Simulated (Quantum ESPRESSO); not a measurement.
# MgSc (Pm-3m): the Mg K absorption edge

Aim: the near-edge shape at the Mg K edge of MgSc (Pm-3m), and what the core hole does to it.

Program: Quantum ESPRESSO 7.5. Level of theory: X-ray absorption near-edge structure, plane-wave PAW PBEsol, one-electron final states by a Lanczos continued fraction. Results are calculated unless marked as measured.

## (1) Starting point

Symmetry: Pm-3m, No. 221, cubic system. The conventional cell has a = 3.596 Å, b = 3.596 Å, c = 3.596 Å, α = 90.00°, β = 90.00°, γ = 90.00°. Nearest to Sc lie 8 Mg at 3.11 Å. Nearest to Mg lie 8 Sc at 3.11 Å. Farther neighbours are not listed.

## (2) Ground state of the crystal

The ground state comes first: it tells whether the system has a gap, which decides how the excited electron is treated.

The PAW data sets are made with ld1.x, with reconstruction data.

File scf.in:

```
&control
   calculation='scf', prefix='x', pseudo_dir='../pp', outdir='tmp', tprnfor=.true.
/
&system
   ibrav=0, nat=2, ntyp=2, nbnd=11
   ecutwfc=50, ecutrho=450
   occupations='smearing', smearing='mv', degauss=0.015
/
&electrons
   conv_thr=2.0e-08, electron_maxstep=120
   mixing_beta=0.5
/
ATOMIC_SPECIES
Sc 1.0 Sc.pbesol-spn-kjpaw.UPF
Mg3 1.0 Mg.pbesol-nx-kjpaw.UPF
CELL_PARAMETERS angstrom
  3.59645124 0.00000000 0.00000000
  0.00000000 3.59645124 0.00000000
  0.00000000 0.00000000 3.59645124
ATOMIC_POSITIONS crystal
Sc   0.50000000 0.50000000 0.50000000
Mg3  0.00000000 0.00000000 0.00000000
K_POINTS automatic
7 7 7 0 0 0
```

The run is started by

```sh
OMP_NUM_THREADS=1 mpirun --oversubscribe --bind-to none -np 4 pw.x -nk 4 -in scf.in > scf.out
```

Output:

```text
     [... banner and references ...]
using ibrav=0 with symmetry is DISCOURAGED, use correct ibrav instead

     G-vector sticks info
     --------------------

     Using Slab Decomposition

     bravais-lattice index     =            0
     lattice parameter (alat)  =       6.7963  a.u.
     unit-cell volume          =     313.9201 (a.u.)^3
     number of atoms/cell      =            2
     number of atomic types    =            2
     number of electrons       =        13.00
     number of Kohn-Sham states=           11
     kinetic-energy cutoff     =      50.0000  Ry
     charge density cutoff     =     450.0000  Ry
     scf convergence threshold =      2.0E-08
     mixing beta               =       0.5000
     number of iterations used =            8  plain     mixing
     Exchange-correlation= SLA  PW   PSX  PSC
                           (   1   4  10   8   0   0   0)

     celldm(1)=   6.796308  celldm(2)=   0.000000  celldm(3)=   0.000000
     celldm(4)=   0.000000  celldm(5)=   0.000000  celldm(6)=   0.000000

     crystal axes: (cart. coord. in units of alat)
               a(1) = (   1.000000   0.000000   0.000000 )
               a(2) = (   0.000000   1.000000   0.000000 )
               a(3) = (   0.000000   0.000000   1.000000 )

     reciprocal axes: (cart. coord. in units 2 pi/alat)
               b(1) = (  1.000000  0.000000  0.000000 )
               b(2) = (  0.000000  1.000000  0.000000 )
               b(3) = (  0.000000  0.000000  1.000000 )

     PseudoPot. #1 for Sc:     Pseudo is Projector augmented-wave + core cor, Zval = 11.0

     PseudoPot. #2 for Mg:     Pseudo is Projector augmented-wave + core cor, Zval =  2.0

     atomic species   valence    mass     pseudopotential
     Sc               11.00     1.00000     Sc( 1.00)
     Mg3               2.00     1.00000     Mg( 1.00)

     48 Sym. Ops., with inversion, found

   Cartesian axes

     site n.     atom                  positions (alat units)
         1        Sc     tau(   1) = (   0.5000000   0.5000000   0.5000000  )
         2        Mg3    tau(   2) = (   0.0000000   0.0000000   0.0000000  )

     number of k points=    20  Marzari-Vanderbilt smearing, width (Ry)=  0.0150
                       cart. coord. in units 2pi/alat
        k(    1) = (   0.0000000   0.0000000   0.0000000), wk =   0.0058309
        k(    2) = (   0.0000000   0.0000000   0.1428571), wk =   0.0349854
        k(    3) = (   0.0000000   0.0000000   0.2857143), wk =   0.0349854
        k(    4) = (   0.0000000   0.0000000   0.4285714), wk =   0.0349854
        k(    5) = (   0.0000000   0.1428571   0.1428571), wk =   0.0699708
[...]
k(   18) = (   0.2857143   0.2857143   0.4285714), wk =   0.1399417
        k(   19) = (   0.2857143   0.4285714   0.4285714), wk =   0.1399417
        k(   20) = (   0.4285714   0.4285714   0.4285714), wk =   0.0466472

     Dense  grid:    50685 G-vectors     FFT dimensions: (  45,  45,  45)

     Smooth grid:    15155 G-vectors     FFT dimensions: (  32,  32,  32)

     Initial potential from superposition of free atoms

     starting charge      12.9967, renormalised to      13.0000
     Starting wfcs are   14 randomized atomic wfcs
     Checking if some PAW data can be deallocated...

     per-process dynamical memory:    34.9 Mb

     Self-consistent Calculation

     iteration #  1     ecut=    50.00 Ry     beta= 0.50
     Davidson diagonalization with overlap
     ethr =  1.00E-02,  avg # of iterations =  2.4

     Threshold (ethr) on eigenvalues was too large:
     Diagonalizing with lowered threshold

     Davidson diagonalization with overlap
     ethr =  4.91E-05,  avg # of iterations =  9.1

     total energy              =    -187.84726579 Ry
     estimated scf accuracy    <       0.01570282 Ry

     iteration #  2     ecut=    50.00 Ry     beta= 0.50
     Davidson diagonalization with overlap
     ethr =  1.21E-04,  avg # of iterations =  2.6

     total energy              =    -187.84949431 Ry
     estimated scf accuracy    <       0.00197204 Ry

     iteration #  3     ecut=    50.00 Ry     beta= 0.50
     Davidson diagonalization with overlap
     ethr =  1.52E-05,  avg # of iterations =  5.0

     total energy              =    -187.84988028 Ry
     estimated scf accuracy    <       0.00046263 Ry

     iteration #  4     ecut=    50.00 Ry     beta= 0.50
     Davidson diagonalization with overlap
     ethr =  3.56E-06,  avg # of iterations =  5.0

     total energy              =    -187.84989698 Ry
     estimated scf accuracy    <       0.00040940 Ry

     iteration #  5     ecut=    50.00 Ry     beta= 0.50
[...]
total energy              =    -187.84999508 Ry
     estimated scf accuracy    <       0.00000239 Ry

     iteration #  6     ecut=    50.00 Ry     beta= 0.50
[...]
total energy              =    -187.84999922 Ry
     estimated scf accuracy    <       0.00002110 Ry

     iteration #  7     ecut=    50.00 Ry     beta= 0.50
[...]
total energy              =    -187.85000200 Ry
     estimated scf accuracy    <       0.00000060 Ry

     iteration #  8     ecut=    50.00 Ry     beta= 0.50
     Davidson diagonalization with overlap
     ethr =  4.65E-09,  avg # of iterations =  3.0

     total energy              =    -187.85000201 Ry
     estimated scf accuracy    <       0.00000013 Ry

     iteration #  9     ecut=    50.00 Ry     beta= 0.50
     Davidson diagonalization with overlap
     ethr =  9.72E-10,  avg # of iterations =  5.2

     total energy              =    -187.85000208 Ry
     estimated scf accuracy    <       0.00000004 Ry

     iteration # 10     ecut=    50.00 Ry     beta= 0.50
     Davidson diagonalization with overlap
     ethr =  3.34E-10,  avg # of iterations =  2.1

     End of self-consistent calculation

          k = 0.0000 0.0000 0.0000 (  1863 PWs)   bands (ev):

   -43.1402 -21.8036 -21.8036 -21.8036   0.5264   6.3714   6.3714   8.8633
     8.8633   8.8633  11.6473

          k = 0.0000 0.0000 0.1429 (  1879 PWs)   bands (ev):

   -43.1391 -21.8196 -21.8023 -21.8023   0.7847   6.2595   6.4705   8.5769
     8.5769   8.8877  10.6267

          k = 0.0000 0.0000 0.2857 (  1883 PWs)   bands (ev):

   -43.1366 -21.8554 -21.7993 -21.7993   1.5349   5.5491   6.7144   8.1001
     8.1001   8.9436   9.7390

          k = 0.0000 0.0000 0.4286 (  1888 PWs)   bands (ev):

   -43.1346 -21.8839 -21.7970 -21.7970   2.7055   4.1575   6.9371   7.8021
     7.8021   8.9893   9.7050

          k = 0.0000 0.1429 0.1429 (  1881 PWs)   bands (ev):

   -43.1380 -21.8188 -21.8176 -21.8010   1.0384   6.3242   6.4335   8.2258
     8.5330   8.7046  10.8916

[...]
k = 0.2857 0.2857 0.4286 (  1872 PWs)   bands (ev):

   -43.1276 -21.8717 -21.8421 -21.8409   4.1375   5.4831   6.2281   7.6568
     7.7338   8.3532  10.0206

          k = 0.2857 0.4286 0.4286 (  1869 PWs)   bands (ev):

   -43.1257 -21.8686 -21.8683 -21.8386   4.7228   5.7717   5.8049   7.4571
     8.4857   8.5515   9.9185

          k = 0.4286 0.4286 0.4286 (  1874 PWs)   bands (ev):

   -43.1238 -21.8655 -21.8652 -21.8652   5.2186   5.6368   5.6368   8.6793
     8.7536   8.7536  10.1430

     the Fermi energy is     6.4935 ev

!    total energy              =    -187.85000208 Ry
     total all-electron energy =     -1926.461325 Ry
     estimated scf accuracy    <          2.9E-09 Ry
     smearing contrib. (-TS)   =       0.00042809 Ry
     internal energy E=F+TS    =    -187.85043018 Ry

     The total energy is F=E-TS. E is the sum of the following terms:
     one-electron contribution =     -49.90617758 Ry
     hartree contribution      =      27.30059114 Ry
     xc contribution           =     -21.38633297 Ry
     ewald contribution        =     -57.37635425 Ry
     one-center paw contrib.   =     -86.48215652 Ry

     convergence has been achieved in  10 iterations

     Forces acting on atoms (cartesian axes, Ry/au):

     atom    1 type  1   force =     0.00000000    0.00000000    0.00000000
     atom    2 type  2   force =     0.00000000    0.00000000    0.00000000

     Total force =     0.000000     Total SCF correction =     0.000000

     XML data file, charge density, pseudopotentials, collected wavefunctions

=------------------------------------------------------------------------------=
   JOB DONE.
=------------------------------------------------------------------------------=
```

Run time: 5.3 s. Hardware: 4 MPI ranks of Arm Neoverse V2, shared host; peak memory 0.11 GiB.

Absorbing atoms carry a label of their own (element plus a letter or digit), as the spectrum program needs them as separate species.

The mesh shows no gap, so the system is treated as a metal and the core electron is put at the Fermi level (neutral cell).

## (3) Spectrum without a core hole, Mg atom 2

This cheap baseline ignores the attraction of the hole: it shows the absorber's empty states as they are in the ground state.

The absorber has 8 Sc at 3.11 Å and 6 Mg at 3.60 Å (cube and octahedron, as in bcc, site symmetry m-3m).

File xspectra.in:

```
&input_xspectra
   calculation='xanes_dipole', edge='K'
   prefix='x', outdir='tmp', xiabs=2, xe0=6.4935
   xonly_plot=.false., x_save_file='xanes.sav'
   xniter=3000, xcheck_conv=20, xerror=0.005
   xcoordcrys=.false., xepsilon(1)=1, xepsilon(2)=0, xepsilon(3)=0
/
&plot
   xnepoint=413, xemin=-10, xemax=45, terminator=.true., cut_occ_states=.true.
   xgamma=0.4
/
&pseudos
   filecore='../Mg.wfc'
/
&cut_occ
   cut_desmooth=0.1, cut_stepl=0.05, cut_stepu=0.05, cut_ierror=1e-5
/
8 8 8 0 0 0
```

The run is started by

```sh
OMP_NUM_THREADS=1 mpirun --oversubscribe --bind-to none -np 4 xspectra.x -nk 4 -in xspectra.in > xspectra.out
```

Output:

```text
     [... banner and references ...]
Reading input_file

     calculation: xanes_dipole

     xepsilon  [cartesian coordinates]:   1.000000   0.000000   0.000000

     xonly_plot: FALSE
        => complete calculation: Lanczos + spectrum plot

     filecore (core-wavefunction file): ../Mg.wfc

     main plot parameters:
        cut_occ_states: TRUE
        gamma_mode:  constant
        -> using xgamma [eV]:  0.40
        xemin [eV]: -10.00
        xemax [eV]:  45.00
        xnepoint:  413
        xe0 [eV]:   6.493500 (energy zero read in input file)

[...]
Results of STEP 1 successfully written in x_save_file
     x_save_file name:
     ->  xanes.sav
     x_save_file version:  2

     ... End STEP 1 ...

     ... Begin STEP 2 ...

     The spectrum is calculated using the following parameters:
        xe0 [eV]:    6.4935
        the occupied states are elimintate from the spectrum
        xemin [eV]: -10.00
        xemax [eV]:  45.00
        xnepoint:  413
        constant broadening parameter [eV]:    0.400
        Core level energy [eV]:  -1303.
         (from electron binding energy of neutral atoms in X-ray data booklet)

     Cross-section successfully written in xanes.dat

     ... End STEP 2 ...

                                END JOB XSpectra
```

It took 21 s on 4 MPI ranks; peak memory 0.09 GiB.

The Mg K spectrum, Mg atom 2, no core hole (energy from the energy zero of the input (xe0, at the border of filled and empty states); intensity scaled to a mean of 1 over the first 20 eV; the points at xe0, where the cut of filled states can leave a spike, are interpolated):

```csv
E (eV),intensity
-2.00,0.04
-1.25,0.06
-0.50,0.12
0.25,0.34
1.00,0.43
1.75,0.43
2.50,0.24
3.25,0.40
4.00,0.46
4.75,0.62
5.50,0.89
6.25,1.05
7.00,1.38
7.75,1.35
8.50,1.12
9.25,1.38
10.00,1.29
10.75,1.66
11.50,1.79
12.25,1.31
13.00,1.44
13.75,1.52
14.50,1.31
15.25,1.00
16.00,0.86
16.75,0.93
17.50,0.99
18.25,0.92
19.00,0.83
19.75,1.06
20.50,1.28
21.25,1.95
22.00,1.16
22.75,1.17
23.50,1.27
24.25,1.69
25.00,1.72
25.75,1.60
26.50,1.21
27.25,1.41
28.00,1.66
28.75,1.89
29.50,1.71
30.25,0.92
31.00,1.18
31.75,1.56
```

Main maxima below 24 eV (height): 1.5 eV (0.52), 6.8 eV (1.40), 7.6 eV (1.40), 9.6 eV (1.46), 11.1 eV (2.04), 13.6 eV (1.56) and 21.4 eV (1.95). A K edge sees empty p states on the absorber.

## (4) Another broadening

The final state's lifetime shortens with energy, so measured features broaden above the edge; the saved Lanczos coefficients are redrawn with a width that grows.

File xspectra_plot.in:

```
&input_xspectra
   calculation='xanes_dipole', edge='K'
   prefix='x', outdir='tmp', xiabs=2, xe0=6.4935
   xonly_plot=.true., x_save_file='xanes.sav'
   xniter=3000, xcheck_conv=20, xerror=0.005
   xcoordcrys=.false., xepsilon(1)=1, xepsilon(2)=0, xepsilon(3)=0
/
&plot
   xnepoint=413, xemin=-10, xemax=45, terminator=.true., cut_occ_states=.true.
   gamma_mode='variable', gamma_energy(1)=4, gamma_energy(2)=25, gamma_value(1)=0.3, gamma_value(2)=2.5
/
&pseudos
   filecore='../Mg.wfc'
/
&cut_occ
   cut_desmooth=0.1, cut_stepl=0.05, cut_stepu=0.05, cut_ierror=1e-5
/
8 8 8 0 0 0
```

The run is started by

```sh
OMP_NUM_THREADS=1 xspectra.x -in xspectra_plot.in > xspectra_plot.out
```

Output:

```text
     [... banner and references ...]
Reading input_file
     -------------------------------------------------------------------------

     calculation: xanes_dipole

     xonly_plot: TRUE
        => only the spectrum plot

     main plot parameters:
        cut_occ_states: TRUE
        gamma_mode:  variable
        -> first, constant up to point ( 4.00, 0.30) [eV]
        -> then, linear up to point (25.00, 2.50) [eV]
        -> finally, constant up to xemax
        xemin [eV]: -10.00
        xemax [eV]:  45.00
        xnepoint:  413
[...]
xemin [eV]: -10.00
        xemax [eV]:  45.00
        xnepoint:  413
        energy-dependent broadening parameter:
         -> first, constant up to point ( 4.00, 0.30) [eV]
         -> then, linear up to point (25.00, 2.50) [eV]
         -> finally, constant up to xemax
        Core level energy [eV]:  -1303.
         (from electron binding energy of neutral atoms in X-ray data booklet)

     Cross-section successfully written in xanes.dat

     -------------------------------------------------------------------------
                                END JOB XSpectra
     -------------------------------------------------------------------------
[key lines of the parts left out:]
Fermi level [eV]:   6.8437
```

The job ended after 4.3 s (1 MPI rank; peak memory 0.06 GiB).

With a Lorentzian half width 0.3 eV up to 4 eV, rising linearly to 2.5 eV at 25 eV, the maxima are 1.5 eV (0.58), 3.6 eV (0.49), 7.1 eV (1.30) and 11.2 eV (1.53).

## (5) Reference energy of the supercell

The photon energy needs a difference of total energies, so the cell and mesh of the coming hole run are first run without a hole.

File scf.in:

```
&control
   calculation='scf', prefix='x', pseudo_dir='../pp', outdir='tmp', tprnfor=.true.
/
&system
   ibrav=0, nat=8, ntyp=2, nbnd=32
   ecutwfc=50, ecutrho=450
   occupations='smearing', smearing='mv', degauss=0.015
/
&electrons
   conv_thr=8.0e-08, electron_maxstep=120
   mixing_beta=0.5
/
ATOMIC_SPECIES
Sc 1.0 Sc.pbesol-spn-kjpaw.UPF
Mg 1.0 Mg.pbesol-nx-kjpaw.UPF
CELL_PARAMETERS angstrom
  3.59645124 3.59645124 3.59645124
  -3.59645124 3.59645124 -3.59645124
  -3.59645124 -3.59645124 3.59645124
ATOMIC_POSITIONS crystal
Sc   0.50000000 0.00000000 0.00000000
Sc   0.50000000 0.50000000 0.50000000
Sc   0.00000000 0.00000000 0.50000000
Sc   0.00000000 0.50000000 0.00000000
Mg   0.00000000 0.00000000 0.00000000
Mg   0.00000000 0.50000000 0.50000000
Mg   0.50000000 0.00000000 0.50000000
Mg   0.50000000 0.50000000 0.00000000
K_POINTS automatic
5 5 5 0 0 0
```

The run is started by

```sh
OMP_NUM_THREADS=1 mpirun --oversubscribe --bind-to none -np 4 pw.x -nk 4 -in scf.in > scf.out
```

Output:

```text
     [... banner and references ...]
[banner, memory and clock lines left out]
Found identity + (  0.0000 -0.5000 -0.5000) symmetry
     This is a supercell, fractional translations are disabled
     using ibrav=0 with symmetry is DISCOURAGED, use correct ibrav instead

     G-vector sticks info

     bravais-lattice index     =            0
     lattice parameter (alat)  =      11.7716  a.u.
     unit-cell volume          =    1255.6804 (a.u.)^3
[...]
atom    1 type  1   force =     0.00000000    0.00000000   -0.00000000
     atom    2 type  1   force =    -0.00000000    0.00000000   -0.00000000
     atom    3 type  1   force =     0.00000000    0.00000000    0.00000000
[...]
atom    7 type  2   force =     0.00000000    0.00000000   -0.00000000
     atom    8 type  2   force =    -0.00000000   -0.00000000   -0.00000000

     Total force =     0.000000     Total SCF correction =     0.000000

     XML data file, charge density, pseudopotentials, collected wavefunctions
[key lines of the parts left out:]
!    total energy              =    -751.39825424 Ry
the Fermi energy is     6.4813 ev
convergence has been achieved in  13 iterations
```

Wall time 43 s (4 MPI ranks); peak memory 0.32 GiB.

Reference energy: -104843.342 eV with the cores included.

(Part 1 of 3 ends here.)

[Banner, clock and machine lines of the logs are left out without a mark of their own.]

[Logs are printed without paths, hosts, clocks, repeated set-up lines and the standing remarks that a program may print on its own settings, such as how far it seeks lower states.]

[Hosts, paths, dates, database ids (printed as entryN), source tags and the programs' standing remarks are cut or masked in the printed files.]

[Lists of maxima count a maximum above −3 eV only where it reaches 4 % of the highest in the window and stands out from its surroundings by 2 % of it (1.5 % where it reaches 55 %); shoulders and weaker maxima are passed over, and of the rest the first, up to two pre-edge ones and the few strongest are named.]
